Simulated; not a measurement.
## BP (honeycomb multilayer): band gap by G0W0 on PBE

Wanted: the fundamental gap of BP (honeycomb multilayer) with a many-body correction, and what it costs.

Program: an electronic-structure code. Level of theory: PBE, then G0W0 on it, plane waves, PAW. Results are calculated unless marked as measured.

## Step 1: Set-up

The cell holds 6 atoms: 3 B and 3 P. Cell: a = 3.202 Å, b = 3.202 Å, c = 38.700 Å, α = 90.0°, β = 90.0°, γ = 120.0°. Regions: layer 1 (BP-hc), 2 atoms (1 B and 1 P); layer 2 (BP-hc), 2 atoms (1 B and 1 P); layer 3 (BP-hc), 2 atoms (1 B and 1 P). Vacuum lies along c.

The structure was relaxed with PBE-D3(BJ). The runs that relaxed it are not among those shown. The default PAW set here is soft_2. Its files were made with PBE. The Coulomb interaction is cut off across the vacuum.

## Step 2: Bands along the symmetry lines

The cheap functional maps the bands first; the places of the edges decide which points the dearer methods must see.

This step: DFT, PBE, plane waves, PAW.

Input file input.yaml:

```yaml
crystal:
  lattice:
    - [3.2019886682, 0.0, 0.0]
    - [-1.6009943341, 2.7730035293, 0.0]
    - [0.0, 0.0, 38.7]
  atoms:
    - { symbol: B, position: [0.3333333333, 0.6666666667, 0.3999601721] }
    - { symbol: P, position: [0.6666666667, 0.3333333333, 0.3999695886] }
    - { symbol: B, position: [0.6666666667, 0.3333333333, 0.5] }
    - { symbol: P, position: [0.3333333333, 0.6666666667, 0.5] }
    - { symbol: B, position: [0.3333333333, 0.6666666667, 0.6000398279] }
    - { symbol: P, position: [0.6666666667, 0.3333333333, 0.6000304114] }
  periodic: [true, true, false]
kpoints:
  mp_grid: { grid: [9, 9, 1] }
  band_path:
    path:
      - [0, 0, 0]
      - [0.5, 0, 0]
      - [0.3333333333333, 0.3333333333333, 0]
      - [0, 0, 0]
    npoints: 10
hamiltonian:
  xc: pbe
scf:
  occupations: { method: fermi_dirac, width: 0.02 }
  n_extra_bands: 6
output:
  eigenvalues: true
  write_density: true
  write_potential: true
  elf: true
  volumetric_format: npy
```

On the command line:

```sh
> dft run input.yaml --threads 4 --pin off --max-ram 17510MiB --backend cpu --events-out ev --progress --plain --runs-dir out
```

Numbers of over 12 decimals in the logs are rounded to 6 here.

Output:

```text
scf.n_extra_bands = 6 over 12 filled bands (N_el = 24.0): the run solves 18 bands
Engine: dft, aarch64-unknown-linux-gnu
Pseudopotentials: kind: paw
Pseudopotential: B, paw, valence charge 3, recommended cutoff 420 eV (normal), B.paw
Pseudopotential: P, paw, valence charge 5, recommended cutoff 420 eV (normal), P.paw
Functional definition: PBE
  parameter kappa = 0.804
  parameter beta = 0.066725
  exchange = pbe_x(kappa = kappa, mu = beta*pi^2/3)
  correlation = pbe_c(beta = beta)
Crystal: 6 atoms, lattice volume = 343.622 Å³
Basis set: ecut = 420 eV, 6801 PW (Γ)
Bands: 18, of which v1, the nominal top of the filled ones, is band 12 counted from 1 (11 counted from 0)
Symmetry: 12 space group operations
Space group: P-6m2 (ITA 187), of the structure as read, at distance tolerance 7.0e-5 Å
k-points: 12 of 81 (time reversal used)
Non-local potential: B, projectors of the file, l = 0: 2, l = 1: 2, l = 2: 1
Non-local potential: P, projectors of the file, l = 0: 2, l = 1: 2, l = 2: 2
PAW form: soft (Blöchl's): semilocal exchange-correlation on the pseudo side does not see the compensation charge
PAW one-centre angular grid: B, 110 points (default); XC on 64 Gauss nodes
PAW one-centre angular grid: P, 110 points (default); XC on 64 Gauss nodes
Initial density: superposition of atomic densities (neutral atoms: chi_scale 0, normalization atom), corrected by the library's trained network
Initial wavefunctions: pseudopotential atomic-orbital guess
Functional: x = pbe(κ = 0.804, μ = 0.219515), c = pbe(β = 0.066725)
SCF iter   1: F=—  HF=-2734.978677 eV  |F-HF|=—  |Δ(HF+E_count)|=         —  Δρ=1.37e-3  dr2=2.12e-2  ethr=1.77e-3  ⟨swp⟩=14.3  Hψ=2275  notcnv=0
preconditioner: auto → Resta (q_TF=auto, 1.751 Å⁻¹)  ε∞=2.0  [insulator: Δε(μ)=0.825 eV  Ē_g=9.804 eV  σ=0.020 eV  W_gap=1.00  n_scr=20 (ndim 8)  ℏωp=9.8 eV  f_vac=0.682  D(μ)=0.00/eV (n_scr^D=0)  ε∞_Penn≈2.0  vacuum switching on, ρ_ref=7.0e-3 e/Å³]
SCF iter   2: F=—  HF=-2734.975593 eV  |F-HF|=—  |Δ(HF+E_count)|=   3.08e-3  Δρ=6.06e-4  dr2=1.49e-3  ethr=8.82e-5  ⟨swp⟩=4.8  Hψ=626  notcnv=0  defer=17
SCF iter   3: F=—  HF=-2734.975869 eV  |F-HF|=—  |Δ(HF+E_count)|=   2.76e-4  Δρ=2.81e-4  dr2=2.92e-4  ethr=6.21e-6  ⟨swp⟩=2.9  Hψ=412  notcnv=0  defer=17
SCF iter   4: F=—  HF=-2734.976057 eV  |F-HF|=—  |Δ(HF+E_count)|=   1.88e-4  Δρ=1.60e-4  dr2=8.55e-5  ethr=1.21e-6  ⟨swp⟩=3.4  Hψ=399  notcnv=0  defer=17
SCF iter   5: F=—  HF=-2734.976064 eV  |F-HF|=—  |Δ(HF+E_count)|=   6.71e-6  Δρ=3.70e-5  dr2=3.69e-6  ethr=3.56e-7  ⟨swp⟩=2.8  Hψ=405  notcnv=0  defer=17
SCF iter   6: F=—  HF=-2734.976071 eV  |F-HF|=—  |Δ(HF+E_count)|=   7.84e-6  Δρ=8.10e-6  dr2=2.24e-7  ethr=1.54e-8  ⟨swp⟩=2.9  Hψ=434  notcnv=0  defer=17
SCF iter   7: F=-2734.976072 eV  HF=-2734.976072 eV  |F-HF|=3.27e-9  |Δ(HF+E_count)|=   4.08e-7  Δρ=9.00e-7  dr2=3.97e-9  ethr=4.17e-10  ⟨swp⟩=13.0  Hψ=1177  notcnv=0
SCF 1 converged in 7 iterations: F = -2734.976072 eV  dr2 = 3.97e-9
  greatest PAW one-centre occupation: 0.777 electrons in one spin orbital (limit 2), on the P atom at site 1 (counted from 0), in its partial waves of l = 0
NSCF: frozen V_eff on 31 k-points
WARN: The output density's exchange-correlation potential varies sharply where the density is thin. Do not read a vacuum level from v_tot or v_xc, or from such a field of the output density. On a cell that repeats whose density bears no net charge and no dipole along the vacuum's axis use v_es (v_loc + v_h of the components); under efield.dipole_correction with no amplitude use v_es + v_field, which holds any externa [...]
SCF converged after 7 iterations
Free energy (F): -2734.976072 eV
Harris-Foulkes:  -2734.976072 eV  (|F-HF|=3.27e-9)
Internal energy: -2734.976072 eV  (E = F + TS)
E sigma→0 (E₀):  -2734.976072 eV
Fermi energy:    -4.728884 eV
--- Per-component energies (eV) ---
  E_band       = -268.521865
  E_kinetic    = 357.117237
  E_local      = -35605.633219  (includes V_loc(G=0)·N_el)
  E_nonlocal   = 138.159565
  E_hartree    = 17583.788014
  E_xc         = -279.716862
  E_vxc        = -294.699157  (∫ρ·V_xc dr)
  E_paw        = -1944.362417  (= ΣΔE_a)
  E_vpaw       = -31.041113  (= ΣTr[D̂ρ^β])
  E_aug_tail   = 0.000001  (compensation charges beyond the density's cutoff)
  E_ewald      = 17015.671610
  E_smearing   = -0.000000  (= −TS)
  E_closure    = 0.000000  (closes the sum)
  Σ components = -2734.976072   (vs F -2734.976072, Δ=0.00e0)
--- Band table (eV; the first three rows and the last of 12) ---
  k-point 0: bands = [... 8 lower, -6.7967, -6.7967, -6.7773, -6.7773, -1.4430 (-1.4431°), -0.9153 (-0.9160°), -0.5215, -0.5215, ... 2 higher]
  k-point 1: bands = [... 8 lower, -7.6727, -7.1790, -7.1436, -7.1219, -1.2651 (-1.2651°), -0.8769 (-0.8770°), -0.8426 (-0.8426°), -0.7134 (-0.7134°), ... 2 higher]
  k-point 2: bands = [... 8 lower, -7.8699, -7.8448, -7.8308, -7.8056, -1.5349, -1.4284, -1.3518, -0.4729 (-0.4729°), ... 2 higher]
  k-point 11: bands = [... 8 lower, -11.3947, -5.4065, -5.3905, -5.1534, -4.2965, -4.0308, -3.9882, 0.3050, ... 2 higher]
  ° read free of the cell's end (the report's vacuum.weakly_bound_levels)
```

The job ended after 4.9 s (4 threads of Arm Neoverse V2, shared host; peak memory 0.55 GiB).

Numbers from this step:

| Quantity | Value |
| --- | --- |
| filled bands | 12 |
| gap | 0.8148 eV |
| valence top at | k = (0.300, 0.300, 0.000) |
| conduction bottom at | k = (0.383, 0.233, 0.000) |
| least direct gap | 0.8480 eV |
| cell height | 38.70 Å |
| thickness between outer atoms | 7.743 Å |
| ionisation potential (top face) | 5.125 eV |
| electron affinity (top face) | 4.310 eV |

The gap is indirect, with the least direct gap 0.03 eV higher.

The electronic bands at the labelled points (eV, zero at the top of the highest nominally filled band):

```tsv
point	band 9	band 10	band 11	band 12	band 13	band 14	band 15	band 16
Γ	-1.67	-1.67	-1.65	-1.65	3.68	4.21	4.60	4.60
halfway	-2.91	-2.87	-2.85	-2.52	3.44	3.55	3.64	4.65
M	-3.64	-1.63	-1.10	-0.56	0.86	1.41	2.07	2.72
halfway	-5.00	-1.27	-0.76	-0.26	0.85	1.33	1.93	4.73
K	-6.27	-0.28	-0.27	-0.03	0.83	1.09	1.14	5.43
halfway	-3.79	-3.48	-2.87	-2.19	4.08	4.50	4.74	4.86
Γ	-1.67	-1.67	-1.65	-1.65	3.68	4.21	4.60	4.60
```

ELF in the ca plane at fractional y = 0.333, with atoms of P and B within 0.2 Å of it. It is the smooth field of the valence electrons, not physical close to the nuclei.

Ten even steps from '0' (0.00) to '9' (0.81), each cell a mean:
```
00000000000000001358999998400268999751026999
00000000000000002579952499610256445641038972
00000000000000012589920189710254002541038950
00000000000000002479963599610256556641038984
00000000000000001257999997400368999851016899
00000000000000000124688874200367888751003678
00000000000000000013466653100356666641002456
00000000000000000125789875200368898751003689
```
Columns run along c (16.0 Å, from fractional 0.19 to 0.61 of the cell), rows up along a (3.2 Å). Atoms in or near the plane, at fractional coordinates: P at (0.40, 0.67), B at (0.50, 0.67), P at (0.60, 0.67).

Valence density in the ca plane at fractional y = 0.333, with atoms of P and B within 0.2 Å of it. It is the smooth field of the valence electrons, not physical close to the nuclei.

Ten even steps from '0' (0.00 e/Å³) to '9' (0.75 e/Å³), each cell a mean:
```
00000000000000000002489852000024896310001379
00000000000000000013675773100025897310002586
00000000000000000013751474100025656410002672
00000000000000000013686873100025997310002587
00000000000000000002479852000024896310001369
00000000000000000001246531000013665210000246
00000000000000000001235421000013554210000134
00000000000000000001256531000013675210000246
```
Columns run along c (16.0 Å, from fractional 0.19 to 0.61 of the cell), rows up along a (3.2 Å). Atoms in or near the plane, at fractional coordinates: P at (0.40, 0.67), B at (0.50, 0.67), P at (0.60, 0.67).

## Step 3: The quasiparticle correction

Now the one-shot GW correction: screening in the RPA, then the self-energy of the levels asked for.

This step: G0W0 on PBE, plane waves, PAW.

input.yaml, the sections that differ from step 2:

```yaml
kpoints:
  mp_grid: { grid: [6, 6, 1] }
scf:
  occupations: { method: fixed }
  convergence: { dr2_threshold: 1.0e-10 }
gw:
  n_empty_bands: 408
  ecut_chi: 65.0
  qp_bands: [v2, c2]
  qp_kpoints: band_edges
  screening: { model: contour_deformation }
# crystal, hamiltonian: as in step 2
# output: removed
```

Output:

```text
[...]
Crystal: 6 atoms, lattice volume = 343.622 Å³
Basis set: ecut = 420 eV, 6801 PW (Γ)
Bands: 18, of which v1, the nominal top of the filled ones, is band 12 counted from 1 (11 counted from 0)
Symmetry: 12 space group operations
[...]
k-points: 7 of 36 (time reversal used)
[...]
SCF iter   1: F=—  HF=-2734.971591 eV  |F-HF|=—  |Δ(HF+E_count)|=         —  Δρ=1.39e-3  dr2=2.30e-2  ethr=1.77e-3  ⟨swp⟩=7.4  Hψ=828  notcnv=0  defer=21
[...]
SCF iter   9: F=-2734.969003 eV  HF=-2734.969003 eV  |F-HF|=1.66e-10  |Δ(HF+E_count)|=  6.82e-11  Δρ=7.57e-8  dr2=2.02e-11  ethr=1.00e-12  ⟨swp⟩=17.0  Hψ=1216  notcnv=0
SCF 1 converged in 9 iterations: F = -2734.969003 eV  dr2 = 2.02e-11
[...]
NSCF: frozen V_eff on 7 k-points
G₀W₀ screening: q 1/7
[... further progress lines ...]
SCF converged after 9 iterations
Free energy (F): -2734.969003 eV
[...]
Internal energy: -2734.969003 eV  (E = F + TS)
E sigma→0 (E₀):  -2734.969003 eV
Fermi energy:    -5.147720 eV
[...]
--- Band table (eV; the first three rows and the last of 7) ---
  k-point 0: bands = [... 8 lower, -6.7933, -6.7933, -6.7689, -6.7689, -1.4387 (-1.4387°), -0.9139 (-0.9145°), -0.5129, -0.5129, ... 2 higher]
  k-point 1: bands = [... 8 lower, -8.1766, -7.5058, -7.4750, -7.4465, -1.2514 (-1.2514°), -1.1244 (-1.1244°), -1.0807 (-1.0807°), -0.7755 (-0.7756°), ... 2 higher]
  k-point 2: bands = [... 8 lower, -8.3931, -8.1650, -7.5742, -6.9091, -2.1375, -2.0635, -1.9371, -1.8454, ... 2 higher]
  k-point 6: bands = [... 8 lower, -11.3865, -5.3980, -5.3826, -5.1477, -4.2934, -4.0154, -3.9842, 0.3145, ... 2 higher]
  ° read free of the cell's end (the report's vacuum.weakly_bound_levels)
--- G₀W₀: contour deformation, 7 samples at zero and on the imaginary axis and 1 off it, 36 q-points, 408 empty bands' worth ---
  eigenvalues of the whole cell's RPA ε∞ on this k-mesh (on a slab, of 1 + 4πα/V) = 1.2312, 7.3277, 7.3277; static W/v taken at q = 0 is 0.304050
  gw.qp_kpoints: band_edges: 5 of 7 stored k-points solved, in 2 passes; an edge of the gap read off the rows below is read off those points alone
    valence top: of the k-points left out ik 2 came nearest to being solved in a further pass, in band 12 (counted from 1, as in the quasiparticle table): it holds the edge there only if its correction is more favourable than any solved in that band by at least 1.761 eV; those differ by 0.074 eV
    conduction bottom: of the k-points left out ik 2 came nearest to being solved in a further pass, in band 14 (counted from 1, as in the quasiparticle table): it holds the edge there only if its correction is more favourable than any solved in that band by at least 1.944 eV; those differ by 0.599 eV
    ik  band        ε_KS         Σx   Σc(E_QP)       V_xc       Z   E_QP_lin       E_QP  E_QP is
     0    11     -6.7689   -17.8066     2.4260   -15.1978  0.6619    -6.9555    -6.9516  root
     0    12     -6.7689   -17.8066     2.4260   -15.1978  0.6619    -6.9555    -6.9516  root
     0    13     -1.4387    -2.8434    -3.1870    -5.9918  0.7246    -1.4771    -1.4773  root
     0    14     -0.9139    -1.7804    -2.5499    -4.2925  0.7261    -0.9516    -0.9519  root
     1    11     -7.4750   -17.7739     2.6319   -14.9243  0.6453    -7.6990    -7.6928  root
     1    12     -7.4465   -17.7943     2.6259   -14.9597  0.6520    -7.6605    -7.6552  root
     1    13     -1.2514    -6.7450    -4.4415   -11.6675  0.6668    -0.7355    -0.7703  root
     1    14     -1.1244    -7.5511    -4.6980   -12.8103  0.6500    -0.5034    -0.5631  root
     3    11     -6.2234   -13.7001     1.4395   -12.0462  0.6277    -6.4454    -6.4379  root
     3    12     -5.6766   -14.0767     1.2013   -12.6897  0.6575    -5.8657    -5.8622  root
     3    13     -4.2591    -6.8446    -3.3295   -10.3877  0.6785    -4.0410    -4.0455  root
     3    14     -3.7117    -7.1895    -3.4897   -10.9277  0.6506    -3.4514    -3.4633  root
     5    11     -6.4042   -13.4753     1.4433   -11.8222  0.6176    -6.6245    -6.6139  root
     5    12     -5.8059   -13.7980     1.1124   -12.5050  0.6565    -5.9895    -5.9863  root
     5    13     -3.6285    -7.3144    -3.5042   -11.0812  0.6668    -3.3581    -3.3659  root
     5    14     -3.1299    -7.5576    -3.7310   -11.5757  0.6357    -2.8271    -2.8427  root
     6    11     -5.3826   -12.8812     0.6004   -12.1126  0.6530    -5.5540    -5.5508  root
     6    12     -5.1477   -13.5615     0.6641   -12.7627  0.6610    -5.2841    -5.2824  root
     6    13     -4.2934    -7.6748    -3.1141   -11.0367  0.6650    -4.0393    -4.0456  root
     6    14     -4.0154    -8.6313    -2.9817   -11.8349  0.6678    -3.7888    -3.7936  root
```

Elapsed: 2.5 min, on 4 threads; peak memory 3.9 GiB.

This step gave:

```yaml
bands_summed: 420
plane_waves_in_the_screening_matrix: 399
q_points_in_the_mesh: 36
g0w0_gap_on_the_mesh: 1.237 eV
k_of_the_valence_top: 0.3333, 0.3333, 0
k_of_the_conduction_bottom: 0.3333, 0.3333, 0
starting_gap_on_the_mesh: 0.8543 eV
z_at_the_valence_top: 0.6610
z_at_the_conduction_bottom: 0.6650
least_direct_g0w0_gap_on_the_computed_points: 1.237 eV
```

The gap on the mesh goes from 0.85 eV to 1.24 eV, a correction of +0.38 eV. Between the two edge states, bare exchange in place of the xc potential would open the gap by 4.16 eV, and correlation takes back 3.78 eV. The start differs from the 0.81 eV found before because this mesh misses an edge.

Limits: finite bands, cutoff and mesh; coarse mesh for a sheet. v1 is the top filled band, c1 the lowest empty one. The levels before and after the correction (eV, zero at the valence-band top of each column):

```tsv
	conduction bottom	valence top
Kohn-Sham	0.85	0.00
G0W0	1.24	0.00
```

```tsv
	level	occupation	energy (eV)
Kohn-Sham	(0.333 0.333 0) v2	2	-0.235
Kohn-Sham	(0.333 0.333 0) v1	2	0.000
Kohn-Sham	(0.333 0.333 0) c1	0	0.854
Kohn-Sham	(0.333 0.333 0) c2	0	1.132
G0W0	(0.333 0.333 0) v2	2	-0.268
G0W0	(0.333 0.333 0) v1	2	0.000
G0W0	(0.333 0.333 0) c1	0	1.237
G0W0	(0.333 0.333 0) c2	0	1.489
```

The parts of the quasiparticle energy at the two band edges (eV; QP = start + Σx + Σc − Vxc):

```tsv
run	edge	start	Σx	Σc	Vxc	Z	QP
G0W0	valence top	-5.15	-13.56	0.66	-12.76	0.66	-5.28
G0W0	conduction bottom	-4.29	-7.67	-3.11	-11.04	0.67	-4.05
```

The mesh misses an edge: the PBE gap is 0.85 eV on it and 0.81 eV over path and its own mesh together. Taking the shift of +0.38 eV as rigid gives 1.20 eV for the zone.

## Step 4: Summary of results

* PBE gap: 0.81 eV, indirect (only 33 meV under the direct gap)
* G0W0 gap on the mesh: 1.24 eV, from k = (0.333, 0.333, 0.000) to k = (0.333, 0.333, 0.000)
* G0W0 gap over the zone (rigid shift): 1.20 eV
* GW settings: 6×6×1 mesh, 408 empty bands, screening to 65 eV
* known limits: not at the basis limit; coarse mesh for a sheet

G0W0 changes the gap by +0.38 eV, from 0.85 eV to 1.24 eV on the mesh: the valence edge shifts by −0.13 eV and the conduction edge by +0.25 eV on the run's own scale; in a sheet such absolute shifts are far from their band limit. Z is 0.66 and 0.67 at the edges. The GW step took 2.5 min, about 31 times the 4.9 s of the PBE step. Bands and cutoff are finite, so the gap is not at the basis limit. The miss can reach some tenths of an eV and take either sign; the mesh is an error of its own. The mesh in the plane is coarse for a sheet; gap and any exciton binding can still move on denser ones.

[Paths, hosts, dates, memory and timing lines, banners, echoed tables and standing remarks are left out of the program output.]

[Logs are printed without paths, hosts, clocks, repeated set-up lines and the standing remarks that a program may print on its own settings, such as how far it seeks lower states.]

[Runs of the session that timed out or met a known fault of the program may be left out.]

[Cells called generated may have been cut or substituted from an entry of the Crystallography Open Database or the Materials Project.]

[Hosts, paths, dates, database ids (printed as entryN), source tags and the programs' standing remarks are cut or masked in the printed files.]
